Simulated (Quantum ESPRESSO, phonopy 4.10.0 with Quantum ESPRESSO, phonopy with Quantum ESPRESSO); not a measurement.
**C, 4 layers: zone-centre modes from displaced atoms**

Is this structure of C, 4 layers stable at the zone centre?

Program: Quantum ESPRESSO 7.5. Level of theory: DFT PBEsol+D3(BJ), plane waves, GBRV ultrasoft pseudopotentials (first level). Results are calculated unless marked as measured.

### 1. The structure

The cell holds 8 atoms: 8 C. Cell: a = 2.460 Å, b = 2.460 Å, c = 25.050 Å, α = 90.0°, β = 90.0°, γ = 120.0°. Vacuum lies along c.

### 2. The level's own cell, Quantum ESPRESSO PBEsol+D3(BJ)

A level has its own equilibrium cell, which is sought here; levels that aren't relaxed below take the first one's cell. Plane waves with GBRV ultrasoft potentials: the basis doesn't move with the atoms and converges with the cutoff.

Input file relax.py:

```python
import os
import numpy as np
from ase.io import read, write
from ase.calculators.espresso import Espresso, EspressoProfile
from ase.constraints import FixSymmetry
from ase.optimize import BFGS
from ase.filters import FrechetCellFilter

def calculator(label):
    return Espresso(profile=EspressoProfile(command='mpirun -n 4 pw.x -nk 4', pseudo_dir=os.path.abspath('pseudo')), directory=label,
                    pseudopotentials={'C': 'C.upf'}, kpts=(12, 12, 1),
                    input_data=dict(ecutwfc=61.0, ecutrho=366.0, occupations='smearing', smearing='fd', degauss=0.00735, conv_thr=1e-10,
                                    mixing_beta=0.7, electron_maxstep=200, tprnfor=True, tstress=True, disk_io='none', vdw_corr='dft-d3', dftd3_version=4))

atoms = read('POSCAR')
atoms.set_constraint(FixSymmetry(atoms, symprec=1e-3))
atoms.calc = calculator('relax')
opt = BFGS(FrechetCellFilter(atoms, mask=[1, 1, 0, 0, 0, 1]), trajectory='relax.traj')
if not opt.run(fmax=0.002, steps=80):
    raise RuntimeError('relaxation not converged')
print('cell', atoms.cell.cellpar().round(4), 'volume per atom', round(atoms.get_volume() / len(atoms), 4))
```

Input file POSCAR:

```
C 
 1.0000000000000000
     1.2300000000000000   -2.1304224933097191    0.0000000000000000
     1.2300000000000000    2.1304224933097191    0.0000000000000000
     0.0000000000000000    0.0000000000000000   25.0500000000000007
 C  
   8
Direct
 -0.0000000000000000  0.0000000000000000  0.2994011976047904
  0.3333333333333333  0.6666666666666666  0.2994011976047904
 -0.0000000000000000  0.0000000000000000  0.4331337325349301
  0.6666666666666667  0.3333333333333334  0.4331337325349301
 -0.0000000000000000  0.0000000000000000  0.5668662674650699
  0.3333333333333333  0.6666666666666666  0.5668662674650699
 -0.0000000000000000  0.0000000000000000  0.7005988023952097
  0.6666666666666667  0.3333333333333334  0.7005988023952097
```

Started as:

```bash
> python relax.py
```

Then come: displaced cells, Quantum ESPRESSO PBEsol+D3(BJ) (own cell); from forces to phonons, Quantum ESPRESSO PBEsol+D3(BJ) (own cell); relaxing the cell, Quantum ESPRESSO PBEsol+D2; forces on displaced atoms, Quantum ESPRESSO PBEsol+D2 (own cell); force constants by phonopy, Quantum ESPRESSO PBEsol+D2 (own cell); the two compared: Quantum ESPRESSO PBEsol+D3(BJ) GBRV ultrasoft 45 (own cell) and Quantum ESPRESSO PBEsol+D2 GBRV ultrasoft 45 (own cell); all levels side by side. Settings of the main run: X PBEsol+D3(BJ), P GBRV ultrasoft, cutoff 45 Ry, smearing width 0.00735 Ry, 12×12×1 k-mesh, own relaxed cell on, 1×1×1 supercell, displacement 0.02 Å, n displaced cells 12.

Q: Predict the highest and lowest optical mode, Quantum ESPRESSO PBEsol+D3(BJ) GBRV ultrasoft 45 (own cell); and highest optical zone-centre mode (first level).

With Quantum ESPRESSO PBEsol+D3(BJ) the optical modes of C at the zone centre run from 14 to 1572 cm⁻¹, so it is stable at Γ. Each in its own relaxed cell, Quantum ESPRESSO PBEsol+D2 GBRV ultrasoft 45 misses Quantum ESPRESSO PBEsol+D3(BJ) GBRV ultrasoft 45 by 1.6 % of its highest frequency (root mean square). The rigid-layer modes lie at 14, 26, 35, 46, 86 and 110 cm⁻¹ with PBEsol+D3(BJ); 22, 41, 55, 73, 136 and 177 cm⁻¹ with PBEsol+D2. For D2 with PBEsol, pw.x's default scale, that of PBE, was used.

```
highest and lowest optical mode, Quantum ESPRESSO PBEsol+D3(BJ) GBRV ultrasoft 45 (own cell) : 1572 and 14 cm⁻¹
highest and lowest optical mode, Quantum ESPRESSO PBEsol+D2 GBRV ultrasoft 45 (own cell)     : 1592 and 22 cm⁻¹
highest optical zone-centre mode (no LO-TO term) (first level)                               : 1572 cm⁻¹
```

Where modes are paired by rank, a crossing of modes can hide larger changes than these shares show. No row of the table has an imaginary mode at the zone centre; other wavevectors were not solved. These are harmonic frequencies at zero temperature: anharmonic shifts and linewidths and thermal expansion are left out. The sheet is repeated along c with vacuum between and no cut of the Coulomb interaction. In a metal the frequencies hang on the k mesh and the smearing, most of all near Kohn anomalies. The slab follows the bulk's usual stacking. Volumes include the vacuum, so their changes are changes of area.

Measured cost of this study's runs, whether or not they are used above (Quantum ESPRESSO, C, 8 atoms, k-mesh 12×12×1), all on 4 threads of Arm Neoverse V1, shared host:

| run | level | supercell | wall time |
| --- | --- | --- | --- |
| relax cell and atoms | PBEsol+D3(BJ) | – | 6.8 min |
| forces on displaced supercells | PBEsol+D3(BJ) | 1×1×1 | 3.5 min |
| relax cell and atoms | PBEsol+D2 | – | 5.7 min |
| forces on displaced supercells | PBEsol+D2 | 1×1×1 | 3.5 min |

[Host names and launcher messages were left out of these logs when they were recorded.]

[Logs are printed without paths, hosts, clocks, repeated set-up lines and the standing remarks that a program may print on its own settings, such as how far it seeks lower states.]

[Hosts, paths, dates, database ids (printed as entryN), source tags and the programs' standing remarks are cut or masked in the printed files.]
